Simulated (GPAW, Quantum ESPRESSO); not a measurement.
# Cu K-edge XANES of CuAu (P4/mmm), part 2 of 5

Do two independent programs agree on the Cu K edge of CuAu (P4/mmm)? The same cell and functional are run with XSpectra and with GPAW.

Quantum ESPRESSO 7.5 and GPAW 26.7.0; core-hole supercells, plane-wave PAW PBE.

So far. Step 2 (Ground state of the crystal (Quantum ESPRESSO)): The mesh shows no gap, so the system is treated as a metal and the core electron is put at the Fermi level (neutral cell). Step 3 (Spectrum without a core hole, Cu atom 2 (Quantum …): Main maxima below 30 eV (height): 11.8 eV (1.49) and 20.0 eV (1.41). A K edge sees empty p states on the absorber.

The database entry behind the starting cell is an old determination (1936), so it need not match the best structure at ambient conditions.

## (5) The atom with a core hole (Quantum ESPRESSO)

Level of this step: all-electron atom with a core hole and its PAW potential, PBE, scalar-relativistic (Quantum ESPRESSO).

The final state has one core electron fewer, so a PAW data set is made for an atom with that hole.

Contents of Cu.pbe-dn-kjpaw-1sch.ld1.in:

```
&input
   title='Cu', zed=29., rel=1, iswitch=3, dft='PBE',
   config='1s1 2s2 2p6 3s2 3p6 4s2 4p0 3d10'
/
&inputp
   file_pseudopw='Cu.pbe-dn-kjpaw-1sch.UPF', author='',
   lpaw=.true.,
   pseudotype=3,
   lloc=-1,
   rcloc=1.9,
   which_augfun='PSQ',
   rmatch_augfun_nc=.true.,
   nlcc=.true.,
   new_core_ps=.true.,
   rcore=1.0,
   tm=.true.,
   zval=12,
   lgipaw_reconstruction=.true., use_paw_as_gipaw=.true.
/
6
4S  1  0  2.00  0.00  1.17  2.10  0.0
4S  1  0  0.00  6.10  1.17  2.10  0.0
4P  2  1  0.00  0.00  1.17  2.10  0.0
4P  2  1  0.00  6.30  1.17  2.10  0.0
3D  3  2  10.00  0.00  1.17  1.80  0.0
3D  3  2  0.00  -0.20  1.17  1.80  0.0
```

On the command line:

```console
$ ld1.x < Cu.pbe-dn-kjpaw-1sch.ld1.in > Cu.pbe-dn-kjpaw-1sch.ld1.out
```

Log:

```text
     [... banner and references ...]
PAW data will be used for GIPAW calculation
     --------------------------- All-electron run ----------------------------

     Cu
     scalar relativistic calculation

     atomic number is 29.00
     dft =PBE   lsd =0 sic =0 latt =0  beta=0.20 tr2=1.0E-14
     Exchange-correlation= PBE
                           (   1   4   3   4   0   0   0)
     mesh =1199 r(mesh) = 100.25372 a.u. xmin = -7.00 dx = 0.01250
     1 Ry =  13.60569312 eV, c = 137.03599908

     n l     nl                  e(Ry)          e(Ha)          e(eV)
     1 0     1S 1( 1.00)      -675.1085      -337.5543     -9185.3196
     2 0     2S 1( 2.00)       -83.2335       -41.6168     -1132.4499
     2 1     2P 1( 6.00)       -73.6058       -36.8029     -1001.4582
[...]
3 2     3D 1(10.00)        -0.7684        -0.3842       -10.4546

     final scf error:  5.5E-15 reached in  27 iterations

     Etot =   -2647.349550 Ry,   -1323.674775 Ha,  -36019.025565 eV

     Ekin =    2680.087223 Ry,    1340.043612 Ha,   36464.444304 eV
     Encl =   -6545.180104 Ry,   -3272.590052 Ha,  -89051.711925 eV
     Eh   =    1336.334695 Ry,     668.167348 Ha,   18181.759773 eV
     Exc  =    -118.591365 Ry,     -59.295682 Ha,   -1613.517718 eV

     normalization and overlap integrals

     s(1S/1S) =  1.000000  <r> =   0.0516  <r2> =    0.0036  r(max) =   0.0341
     s(1S/2S) = -0.004174
     s(1S/3S) = -0.001549
     s(1S/4S) = -0.000361
     s(2S/2S) =  1.000000  <r> =   0.2293  <r2> =    0.0620  r(max) =   0.1911
[...]
s(2P/2P) =  1.000000  <r> =   0.1989  <r2> =    0.0485  r(max) =   0.1526
     s(2P/3P) = -0.000740
     s(2P/4P) = -0.000101
     s(3S/3S) =  1.000000  <r> =   0.6899  <r2> =    0.5503  r(max) =   0.5961
[...]
Encl =   -6545.180104 Ry,   -3272.590052 Ha,  -89051.711925 eV
     Eh   =    1336.334695 Ry,     668.167348 Ha,   18181.759773 eV
     Exc  =    -118.591365 Ry,     -59.295682 Ha,   -1613.517718 eV

     normalization and overlap integrals

[...]
s(2S/4S) = -0.000209
     s(2P/2P) =  1.000000  <r> =   0.1989  <r2> =    0.0485  r(max) =   0.1526
     s(2P/3P) = -0.000740
     s(2P/4P) = -0.000101
     s(3S/3S) =  1.000000  <r> =   0.6899  <r2> =    0.5503  r(max) =   0.5961
     s(3S/4S) = -0.000122
     s(3P/3P) =  1.000000  <r> =   0.7150  <r2> =    0.6044  r(max) =   0.5961
     s(3P/4P) = -0.000063
     s(4S/4S) =  1.000000  <r> =   2.6944  <r2> =    8.5397  r(max) =   2.1334
     s(4P/4P) =  1.000000  <r> =   4.3150  <r2> =   22.9470  r(max) =   3.0655
     s(3D/3D) =  1.000000  <r> =   0.9065  <r2> =    1.1180  r(max) =   0.5671

     ------------------------ End of All-electron run ------------------------

     ---------------------- Testing the pseudopotential ----------------------

     Cu
     scalar relativistic calculation

     atomic number is 29.00   valence charge is 12.00
     dft = SLA  PW   PBX  PBC   lsd =0 sic =0 latt =0  beta=0.20 tr2=1.0E-14
     mesh =1199 r(mesh) = 100.25372 xmin = -7.00 dx = 0.01250

     n l     nl             e AE (Ry)        e PS (Ry)    De AE-PS (Ry)
     1 0     4S   1( 2.00)       -0.43010       -0.43010        0.00000
     2 1     4P   1( 0.00)       -0.08573       -0.08573        0.00000
     3 2     3D   1(10.00)       -0.76840       -0.76840        0.00001

     eps = 4.8E-15  iter =  4

     Etot =   -2647.349550 Ry,   -1323.674775 Ha,  -36019.025565 eV
     Etotps =  -219.696561 Ry,    -109.848280 Ha,   -2989.123989 eV

     Ekin =     227.976612 Ry,     113.988306 Ha,    3101.779824 eV
     Encl =    -452.291976 Ry,    -226.145988 Ha,   -6153.745827 eV
     Ehrt =     123.210159 Ry,      61.605080 Ha,    1676.359616 eV
     Ecxc =    -118.591356 Ry,     -59.295678 Ha,   -1613.517601 eV
     (Ecc =     -20.665432 Ry,     -10.332716 Ha,    -281.167520 eV)

     ---------------------- End of pseudopotential test ----------------------
```

Elapsed: 0.76 s, on 1 MPI rank of Arm Neoverse V1, shared host; peak memory 0.13 GiB.

Removing the core electron and adding it to the valence shell costs the free atom 9011.2 eV.

## (6) Supercell with XCH, Cu atom 2 (Quantum ESPRESSO)

The holes are 6.7 Å apart. The excited electron is kept in the cell, where it fills the lowest empty states and screens the hole.

Contents of scf.in:

```
&control
   calculation='scf', prefix='x', pseudo_dir='../pp', outdir='tmp', tprnfor=.true.
/
&system
   ibrav=0, nat=16, ntyp=3, nbnd=110
   ecutwfc=60, ecutrho=410
   occupations='smearing', smearing='mv', degauss=0.015
/
&electrons
   conv_thr=1.6e-07, electron_maxstep=120
   mixing_beta=0.5
/
ATOMIC_SPECIES
Au 1.0 Au.pbe-n-kjpaw.UPF
Cu0 1.0 Cu.pbe-dn-kjpaw-1sch.UPF
Cu 1.0 Cu.pbe-dn-kjpaw.UPF
CELL_PARAMETERS angstrom
  5.62149891 0.00000000 3.68500000
  0.00000000 5.62149891 3.68500000
  -5.62149891 0.00000000 3.68500000
ATOMIC_POSITIONS crystal
Au   0.00000000 0.00000000 0.00000000
Au   0.50000000 0.00000000 0.50000000
Au   0.25000000 0.00000000 0.75000000
Au   0.25000000 0.50000000 0.25000000
Au   0.75000000 0.00000000 0.25000000
Au   0.00000000 0.50000000 0.50000000
Au   0.75000000 0.50000000 0.75000000
Au   0.50000000 0.50000000 0.00000000
Cu0  0.25000000 0.25000000 0.00000000
Cu   0.75000000 0.25000000 0.50000000
Cu   0.50000000 0.25000000 0.75000000
Cu   0.50000000 0.75000000 0.25000000
Cu   0.00000000 0.25000000 0.25000000
Cu   0.25000000 0.75000000 0.50000000
Cu   0.00000000 0.75000000 0.75000000
Cu   0.75000000 0.75000000 0.00000000
K_POINTS automatic
5 5 5 0 0 0
```

On the command line:

```console
$ OMP_NUM_THREADS=1 mpirun --oversubscribe --bind-to none -np 4 pw.x -nk 4 -in scf.in > scf.out
```

Log:

```text
     [... banner and references ...]
[banner, memory and clock lines left out]
using ibrav=0 with symmetry is DISCOURAGED, use correct ibrav instead

     G-vector sticks info

     bravais-lattice index     =            0
     lattice parameter (alat)  =      12.7021  a.u.
     unit-cell volume          =    1571.6953 (a.u.)^3
     number of atoms/cell      =           16
     number of atomic types    =            3
     number of electrons       =       177.00
     number of Kohn-Sham states=          110
     kinetic-energy cutoff     =      60.0000  Ry
     charge density cutoff     =     410.0000  Ry
     scf convergence threshold =      1.6E-07
     mixing beta               =       0.5000
     number of iterations used =            8  plain     mixing
     Exchange-correlation= SLA  PW   PBX  PBC
                           (   1   4   3   4   0   0   0)

     celldm(1)=  12.702063  celldm(2)=   0.000000  celldm(3)=   0.000000
     celldm(4)=   0.000000  celldm(5)=   0.000000  celldm(6)=   0.000000

     crystal axes: (cart. coord. in units of alat)
               a(1) = (   0.836328   0.000000   0.548229 )
               a(2) = (   0.000000   0.836328   0.548229 )
               a(3) = (  -0.836328   0.000000   0.548229 )

     reciprocal axes: (cart. coord. in units 2 pi/alat)
               b(1) = (  0.597851 -0.597851  0.912027 )
               b(2) = (  0.000000  1.195703 -0.000000 )
               b(3) = ( -0.597851 -0.597851  0.912027 )

     PseudoPot. #1 for Au:     Pseudo is Projector augmented-wave + core cor, Zval = 11.0

     PseudoPot. #2 for Cu:     Pseudo is Projector augmented-wave + core cor, Zval = 12.0

[...]
Davidson diagonalization with overlap
     ethr =  3.20E-10,  avg # of iterations =  2.8

     End of self-consistent calculation

          k = 0.0000 0.0000 0.0000 ( 12345 PWs)   bands (ev):

     4.7138   6.8814   6.9292   6.9292   7.0269   7.0450   7.6393   7.8622
     7.8622   8.1342   8.2347   8.4397   8.5156   8.5156   8.5775   8.7842
     8.9504   8.9504   9.0616   9.0785   9.0877   9.1181   9.1181   9.2405
[...]
14.4241  14.5508  14.5508  14.7314  14.7314  15.1878  15.1878  16.6105
    19.6633  21.1396  22.3891  22.9345  23.1050  23.1050  23.3120  23.4895
    23.5264  23.5905  23.5906  23.8473  23.9356  24.1843

     [... bands of 17 further k-points ...]

     the Fermi energy is    14.7471 ev

!    total energy              =   -7912.65076396 Ry
     total all-electron energy =   -330009.231023 Ry
     estimated scf accuracy    <       0.00000011 Ry
     smearing contrib. (-TS)   =       0.00100984 Ry
     internal energy E=F+TS    =   -7912.65177381 Ry

     The total energy is F=E-TS. E is the sum of the following terms:
     one-electron contribution =    -163.90486308 Ry
     hartree contribution      =     334.22271975 Ry
     xc contribution           =    -617.23626552 Ry
     ewald contribution        =   -1225.84325285 Ry
     one-center paw contrib.   =   -6239.89011212 Ry

     convergence has been achieved in  12 iterations

     Forces acting on atoms (cartesian axes, Ry/au):

     atom    1 type  1   force =    -0.00265404   -0.00265404   -0.00222131
     atom    2 type  1   force =    -0.00265404   -0.00265404    0.00222131
     atom    3 type  1   force =     0.00265404   -0.00265404   -0.00222131
[...]
atom   15 type  3   force =     0.00000000    0.00323584    0.00000000
     atom   16 type  3   force =     0.00000000    0.00000000   -0.00000000

     Total force =     0.013931     Total SCF correction =     0.000292

     XML data file, charge density, pseudopotentials, collected wavefunctions
```

Elapsed: 5.4 min, on 4 MPI ranks; peak memory 0.52 GiB.

Energy with the hole: -4490004.325 eV, cores included.

(Part 2 of 5 ends here.)

[Banner, clock and machine lines of the logs are left out without a mark of their own.]

[Logs are printed without paths, hosts, clocks, repeated set-up lines and the standing remarks that a program may print on its own settings, such as how far it seeks lower states.]

[Hosts, paths, dates, database ids (printed as entryN), source tags and the programs' standing remarks are cut or masked in the printed files.]

[Lists of maxima count a maximum above −3 eV only where it reaches 4 % of the highest in the window and stands out from its surroundings by 2 % of it (1.5 % where it reaches 55 %); shoulders and weaker maxima are passed over, and of the rest the first, up to two pre-edge ones and the few strongest are named.]
